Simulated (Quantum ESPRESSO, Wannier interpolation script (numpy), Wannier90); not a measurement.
# 2H MoI2 monolayer: anomalous Hall and Nernst conductivities from Wannier functions, part 2 of 2

How large a transverse current does the Berry curvature of 2H MoI2 monolayer drive, and how does it follow the filling?

Quantum ESPRESSO and Wannier90; PBE with U = 1 eV on Mo, plane waves, spinors with spin–orbit coupling; Wannier interpolation.

So far. Step 3 (Relaxation): Over 1 geometries the lattice constant goes from 3.848 to 3.848 Å and the thickness between the outer atoms from 3.59 to 3.59 Å; the total force ends at 0.01 eV/Å. Step 4 (Self-consistent run): The run ends ferromagnetic, in the typed pattern.

### 8. Wannier90

Level of this step: PBE+U plane-wave DFT on spinors with spin-orbit coupling, PseudoDojo norm-conserving fully relativistic potentials; Wannier functions (Wannier90).

The subspace is chosen for smoothness across the zone with the frozen states kept; with no localisation steps the functions are the projections of the trial orbitals on that subspace.

Contents of w.win:

```
num_wann = 28
num_bands = 94
exclude_bands = 1-8
dis_win_max = 17.87
dis_froz_max = 3.9
dis_num_iter = 100
dis_conv_tol = 1e-7
dis_mix_ratio = 0.8
num_iter = 0
conv_tol = 1e-6
conv_window = 4
num_print_cycles = 50
guiding_centres = true
spinors = true
spn_formatted = true
write_u_matrices = true
begin projections
f=0.000000,0.000000,0.500000:s;d
f=0.333333,0.666667,0.606886:s;p
f=0.333333,0.666667,0.393114:s;p
end projections
begin unit_cell_cart
ang
 3.84778832 0.00000000 0.00000000
 -1.92389416 3.33228243 0.00000000
 0.00000000 0.00000000 16.79000000
end unit_cell_cart
begin atoms_frac
Mo 0.00000000 0.00000000 0.50000000
I 0.33333333 0.66666667 0.60688644
I 0.33333333 0.66666667 0.39311356
end atoms_frac
mp_grid = 4 4 1
begin kpoints
 0.0000000000 0.0000000000 0.0000000000
 0.0000000000 0.2500000000 0.0000000000
 0.0000000000 0.5000000000 0.0000000000
 ... (the rest of the uniform mesh)
end kpoints
```

On the command line:

```sh
$ OMP_NUM_THREADS=1 mpirun -n 4 wannier90.x w > wannier90.out
```

The log of the run:

```text
[excerpt: banners, tables of k-points and intermediate centres left out]
                                    SYSTEM
                                    ------
                              Lattice Vectors (Ang)
                    a_1     3.847788   0.000000   0.000000
                    a_2    -1.923894   3.332282   0.000000
                    a_3     0.000000   0.000000  16.790000
                   Unit Cell Volume:     215.27999  (Ang^3)
                        Reciprocal-Space Vectors (Ang^-1)
                    b_1     1.632934   0.942775  -0.000000
                    b_2     0.000000   1.885550   0.000000
                    b_3     0.000000  -0.000000   0.374222
 *----------------------------------------------------------------------------*
 |   Site       Fractional Coordinate          Cartesian Coordinate (Ang)     |
 +----------------------------------------------------------------------------+
 | mo   1   0.00000   0.00000   0.50000   |    0.00000   0.00000   8.39500    |
 | i    1   0.33333   0.66667   0.60689   |   -0.00000   2.22152  10.18962    |
 | i    2   0.33333   0.66667   0.39311   |   -0.00000   2.22152   6.60038    |
 *----------------------------------------------------------------------------*
                                ------------
                                K-POINT GRID
                                ------------
             Grid size =  4 x  4 x  1      Total points =   16
 *---------------------------------- MAIN ------------------------------------*
 |  Number of Wannier Functions               :                28             |
 |  Number of Objective Wannier Functions     :                28             |
[... cut ...]
 | Iter  Delta Spread     RMS Gradient      Spread (Ang^2)      |<-- CONV
 +--------------------------------------------------------------------+<-- CONV
 Initial State
      0     0.532E+02     0.0000000000       53.1587668680  <-- CONV
 Final State
  WF centre and spread    1  ( -0.001130,  0.000651,  8.395000 )     3.10368948
  WF centre and spread    2  ( -0.003839,  0.002216,  8.394995 )     2.79900145
  WF centre and spread    3  (  0.000021, -0.000012,  8.395000 )     1.47095126
  WF centre and spread    4  (  0.000012, -0.000007,  8.395000 )     1.74373022
  WF centre and spread    5  ( -0.000000, -0.002205,  8.395000 )     1.53897542
  WF centre and spread    6  ( -0.000002, -0.008073,  8.395000 )     1.76740210
  WF centre and spread    7  (  0.000000,  0.002265,  8.395000 )     1.53898189
  WF centre and spread    8  (  0.000000,  0.008232,  8.395000 )     1.76742054
  WF centre and spread    9  ( -0.000005, -0.069820,  8.395000 )     1.49667308
  WF centre and spread   10  ( -0.000050, -0.099674,  8.395000 )     1.95052452
  WF centre and spread   11  ( -0.000009,  0.070007,  8.395000 )     1.49671138
  WF centre and spread   12  ( -0.000083,  0.100145,  8.395000 )     1.95087217
  WF centre and spread   13  ( -0.000020,  2.221533, 10.178190 )     1.28990631
  WF centre and spread   14  ( -0.000029,  2.221539, 10.177631 )     1.28970555
  WF centre and spread   15  ( -0.000055,  2.221553, 10.218719 )     2.26908250
  WF centre and spread   16  ( -0.000194,  2.221634, 10.208207 )     2.21971674
  WF centre and spread   17  ( -0.000029,  2.220356, 10.181958 )     2.04754186
  WF centre and spread   18  ( -0.000110,  2.219880, 10.198584 )     2.05207871
  WF centre and spread   19  ( -0.000016,  2.222800, 10.182041 )     2.04734553
  WF centre and spread   20  ( -0.000039,  2.223328, 10.198822 )     2.05154225
  WF centre and spread   21  ( -0.000020,  2.221533,  6.611810 )     1.28990631
  WF centre and spread   22  ( -0.000029,  2.221539,  6.612369 )     1.28970493
  WF centre and spread   23  ( -0.000055,  2.221553,  6.571281 )     2.26908242
  WF centre and spread   24  ( -0.000194,  2.221634,  6.581792 )     2.21971538
  WF centre and spread   25  ( -0.000029,  2.220356,  6.608042 )     2.04754193
  WF centre and spread   26  ( -0.000110,  2.219880,  6.591415 )     2.05207685
  WF centre and spread   27  ( -0.000016,  2.222800,  6.607959 )     2.04734555
  WF centre and spread   28  ( -0.000039,  2.223329,  6.591178 )     2.05154044
  Sum of centres and spreads ( -0.006072, 35.548972,235.059994 )    53.15876678
         Spreads (Ang^2)       Omega I      =    40.593834167
        ================       Omega D      =     0.079125681
                               Omega OD     =    12.485807021
    Final Spread (Ang^2)       Omega Total  =    53.158766868
 Writing checkpoint file w.chk... done
 *---------------------------------------------------------------------------*
 |                               PLOTTING                                    |
 *---------------------------------------------------------------------------*
 All done: wannier90 exiting
```

This step gave:

| Quantity | Value |
| --- | --- |
| gauge-invariant spread | 40.59 Å² |
| diagonal spread | 0.07913 Å² |
| off-diagonal spread | 12.49 Å² |
| total spread | 53.16 Å² |

### 9. Check of the interpolation

Before any sum the model is held against the path.

Contents of w.win:

```
(the same file with)
geninterp = true
```

On the command line:

```sh
$ OMP_NUM_THREADS=1 postw90.x w > geninterp.out
```

The log of the run:

```text
[excerpt: banners, tables of k-points and intermediate centres left out]
                                    SYSTEM
                                    ------
                              Lattice Vectors (Ang)
                    a_1     3.847788   0.000000   0.000000
                    a_2    -1.923894   3.332282   0.000000
                    a_3     0.000000   0.000000  16.790000
                   Unit Cell Volume:     215.27999  (Ang^3)
                        Reciprocal-Space Vectors (Ang^-1)
                    b_1     1.632934   0.942775  -0.000000
                    b_2     0.000000   1.885550   0.000000
                    b_3     0.000000  -0.000000   0.374222
 *----------------------------------------------------------------------------*
 |   Site       Fractional Coordinate          Cartesian Coordinate (Ang)     |
 +----------------------------------------------------------------------------+
 | mo   1   0.00000   0.00000   0.50000   |    0.00000   0.00000   8.39500    |
 | i    1   0.33333   0.66667   0.60689   |   -0.00000   2.22152  10.18962    |
 | i    2   0.33333   0.66667   0.39311   |   -0.00000   2.22152   6.60038    |
 *----------------------------------------------------------------------------*
 *-------------------------------- POSTW90 -----------------------------------*
 |  Number of Wannier Functions               :                28             |
 |  Number of electrons per state             :                 1             |
 |  Scissor shift applied to conduction bands :             0.000             |
 |  Number of valence bands                   :       not defined             |
 |  Fermi energy (eV)                         :             0.000             |
 |  Output verbosity (1=low, 5=high)          :                 1             |
[... cut ...]
 *----------------------------------------------------------------------------*
 *----------------------------------------------------------------------------*
 *------------------------Generic Band Interpolation--------------------------*
 |  Compute Properties at given k-points      :                 T             |
 |  Calculate band gradients                  :                 F             |
 |  Write data into a single file             :                 T             |
 *----------------------------------------------------------------------------*
 *---------------------------------- K-MESH ----------------------------------*
 +----------------------------------------------------------------------------+
 |                    Distance to Nearest-Neighbour Shells                    |
 |                    ------------------------------------                    |
 |          Shell             Distance (Ang^-1)          Multiplicity         |
 |          -----             -----------------          ------------         |
 +----------------------------------------------------------------------------+
 | The b-vectors are chosen automatically                                     |
 | The following shells are used:                       1,  2                 |
 +----------------------------------------------------------------------------+
 |                        Shell   # Nearest-Neighbours                        |
 |                        -----   --------------------                        |
 |                          1               2                                 |
 |                          2               6                                 |
 +----------------------------------------------------------------------------+
 | Completeness relation is fully satisfied [Eq. (B1), PRB 56, 12847 (1997)]  |
 +----------------------------------------------------------------------------+
 |                  b_k Vectors (Ang^-1) and Weights (Ang^2)                  |
 |                  ----------------------------------------                  |
 |            No.         b_k(x)      b_k(y)      b_k(z)        w_b           |
 |            ---        --------------------------------     --------        |
 +----------------------------------------------------------------------------+
 |                           b_k Directions (Ang^-1)                          |
 |                           -----------------------                          |
 |            No.           x           y           z                         |
 |            ---        --------------------------------                     |
 +----------------------------------------------------------------------------+
 Reading restart information from file w.chk :
 written on   at 01:22:03 ... done
 *---------------------------------------------------------------------------*
 |                      Generic Band Interpolation routines                  |
 *---------------------------------------------------------------------------*
 |                                All done.                                  |
 *---------------------------------------------------------------------------*
 *===========================================================================*
 *===========================================================================*
 All done: postw90 exiting
```

Wannier model against the run's bands. The electronic bands at the labelled points (eV, zero at the Fermi level; # counts the bands kept):

| point | #13 | #14 | #15 | #16 | #17 | #18 | #19 | #20 |
| --- | --- | --- | --- | --- | --- | --- | --- | --- |
| Γ | -1.88 | -0.65 | -0.28 | -0.09 | 0.09 | 0.32 | 0.64 | 0.94 |
| halfway | -2.31 | -0.81 | -0.62 | -0.52 | 0.20 | 0.73 | 0.94 | 0.95 |
| M | -2.29 | -0.98 | -0.81 | -0.58 | 0.94 | 1.07 | 1.30 | 1.51 |
| halfway | -2.04 | -0.91 | -0.52 | -0.40 | 0.77 | 0.94 | 1.18 | 1.50 |
| K | -1.72 | -1.23 | -0.09 | 0.10 | 0.36 | 0.67 | 1.29 | 1.33 |
| halfway | -2.34 | -0.79 | -0.66 | -0.54 | 0.19 | 0.85 | 0.88 | 0.89 |
| Γ | -1.88 | -0.65 | -0.28 | -0.09 | 0.09 | 0.32 | 0.64 | 0.94 |

The same for DFT:

| point | #13 | #14 | #15 | #16 | #17 | #18 | #19 | #20 |
| --- | --- | --- | --- | --- | --- | --- | --- | --- |
| Γ | -1.88 | -0.65 | -0.28 | -0.09 | 0.09 | 0.32 | 0.64 | 0.94 |
| M | -2.29 | -0.98 | -0.81 | -0.58 | 0.94 | 1.07 | 1.30 | 1.51 |
| K | -1.76 | -1.24 | -0.04 | 0.01 | 0.34 | 0.62 | 1.26 | 1.30 |
| Γ | -1.88 | -0.65 | -0.28 | -0.09 | 0.09 | 0.32 | 0.64 | 0.94 |

This step gave:

| Quantity | Value |
| --- | --- |
| miss along the path near the Fermi energy, r.m.s. | 0.0275 eV |
| miss along the path near the Fermi energy, largest | 0.0894 eV |

### 10. Berry-phase sums

The Berry curvature peaks sharply where spin–orbit coupling splits states near the Fermi energy, so the sum is repeated on finer meshes, and a temperature smooths the occupation step.

A script takes Wannier90's subspace and gauge as they are, with no iterations of its own, and reads the exact spin matrices. Pairs of states closer than 0.02 eV are damped in the spin and orbital sums (the key broadening serves the optics alone). Meshes are rounded to multiples of the Wannier mesh, and the results are averaged over the point group, which imposes its zeros and equalities. The cell holds 16.8 Å along the normal, vacuum included. Logs give S/cm of that cell; tables and results give the sheet's conductance, and components with a current or field along the normal have no meaning. The axis is that of the majority spin, which the programs print as a positive magnetization.

Contents of berry.in:

```
seed = w
model = wannier90
reduce_mesh = true
fermi_energy = 1.65865
temperature = 300
threads = 4
moments = 0.000 -0.000 1.648  -0.000 0.000 0.010  0.000 -0.000 0.010
meshes = 48 48 1  104 104 1  156 156 1
outer_window = -13.52 17.87
frozen_window = -13.52 3.9
broadening = 0.2
plane = -0.5 -0.5 -0.0  1 0 0  0 1 0
plane_points = 61
filled_bands = 20
```

On the command line:

```sh
$ python berry.py berry.in
```

The log of the run:

```text
Wannier interpolation of Berry-phase quantities

 bands 94, functions 28, k-points 16 (4 4 1), neighbours 8
 states in the outer window: 82 to 93; frozen: 26 to 27
 subspace: Omega_I = 40.5938 A^2 [...]; least singular value of the projections 2.51e-01; [...]; share on the trial orbitals 0.9475
 total spread 53.1588 A^2
   n      centre (A)                     spread (A^2)
   1   -0.0011    0.0007    8.3950     3.1037
   2   -0.0038    0.0022    8.3950     2.7990
   3    0.0000    0.0000    8.3950     1.4710
   4    0.0000    0.0000    8.3950     1.7437
   5    0.0000   -0.0022    8.3950     1.5390
   6    0.0000   -0.0081    8.3950     1.7674
[...]
sums are averaged over 12 operations of the point group (6 with time reversal)
 model ready after 1 s

 anomalous Hall conductivity at the Fermi level (S/cm)
   mesh            T = 0: yz          zx          xy    |  T: yz          zx          xy       seconds   points summed
   48   48    1          0.0         0.0      -133.6  |         0.0         0.0      -129.8       1.0      2304
  104  104    1          0.0         0.0      -133.0  |         0.0         0.0      -129.6       0.9      2016
  156  156    1          0.0         0.0      -132.8  |         0.0         0.0      -129.6       1.8      4384
 mesh 48 48 1: spin Hall z:xy x:yz y:zx      11.2      -9.0      -4.4; orbital     135.8    -164.0     169.4; Nernst   0.000   0.000   0.585
 mesh 104 104 1: spin Hall z:xy x:yz y:zx      11.0      -9.0      -4.4; orbital     135.6    -164.1     169.1; Nernst   0.000   0.000   0.583
 mesh 156 156 1: spin Hall z:xy x:yz y:zx      11.1      -9.0      -4.4; orbital     135.7    -164.0     169.3; Nernst   0.000   0.000   0.585
 largest part removed by the averaging on the shifted mesh 48 48 1 (noise of model and mesh): ahc 0, shc 0, ohc 0

 at the Fermi level, T = 300 K: states below 20.061, density of states 1.516 /eV a cell
 anomalous Nernst conductivity yz zx xy (A/(m K)):     0.000     0.000     0.585
 plasma energies xx yy zz (eV):    0.977    0.977    0.000
 spin moment of the model (muB):    0.000    0.000    2.105
 orbital moment about the atoms (muB):   0.0000   0.0000   0.0170
 spin Hall conductivity ((hbar/e) S/cm); rows current, columns field
   x         0.0        0.0        0.0
             0.0        0.0       -9.0
             0.0        4.4        0.0
   y         0.0        0.0        9.0
             0.0        0.0        0.0
            -4.4        0.0        0.0
   z         0.0       11.1        0.0
           -11.1        0.0        0.0
             0.0        0.0        0.0
 orbital (atom-centred) Hall conductivity ((hbar/e) S/cm); rows current, columns field
   x         0.0        0.0        0.0
             0.0        0.0     -164.0
             0.0     -169.3        0.0
   y         0.0        0.0      164.0
             0.0        0.0        0.0
           169.3        0.0        0.0
   z         0.0      135.7        0.0
          -135.7        0.0        0.0
             0.0        0.0        0.0
[...]
curvature map on 61 x 61 points: largest |Omega| x y z (A^2)        0.0        0.0       24.4

 hybrid Wannier centres of the lowest 20 bands of the model
   normal  place   least direct gap (eV)   Chern number
   b3      0.0          0.000      not separated

 done after 7 s
```

Run time: 7 s. Hardware: 4 threads; peak memory 0.14 GiB; 17 s of CPU time.

The coarse mesh showed a gap, so the Fermi energy was left as typed; on the dense mesh the bands cross it and the electron count is off, so these sums are not taken as properties.

Numbers from this step:

| Item | Value |
| --- | --- |
| least singular value of the projections | 0.2514 |
| miss along the path near the Fermi energy, r.m.s. | 0.0275 eV |
| miss along the path near the Fermi energy, largest | 0.0894 eV |

### 11. What came out

```
Hall conductivities : none obtained
```

**Reading.** No Hall value is taken from this chain: the electron count at the typed Fermi energy is off, as told above.

[Logs and program files are shortened in this print: banners, set-up blocks, solver, clock and traceback lines can be left out without a mark of their own.]

[Logs are printed without paths, hosts, clocks, repeated set-up lines and the standing remarks that a program may print on its own settings, such as how far it seeks lower states.]

[Hosts, paths, dates, database ids (printed as entryN), source tags and the programs' standing remarks are cut or masked in the printed files.]

[Where a cell is said to come from a database of computed structures, the database is the Materials Project.]

[Lattice constants of own cells that a recipe calls measured were typed without a cited source.]

[This study's Quantum ESPRESSO runs used version 7.5.]
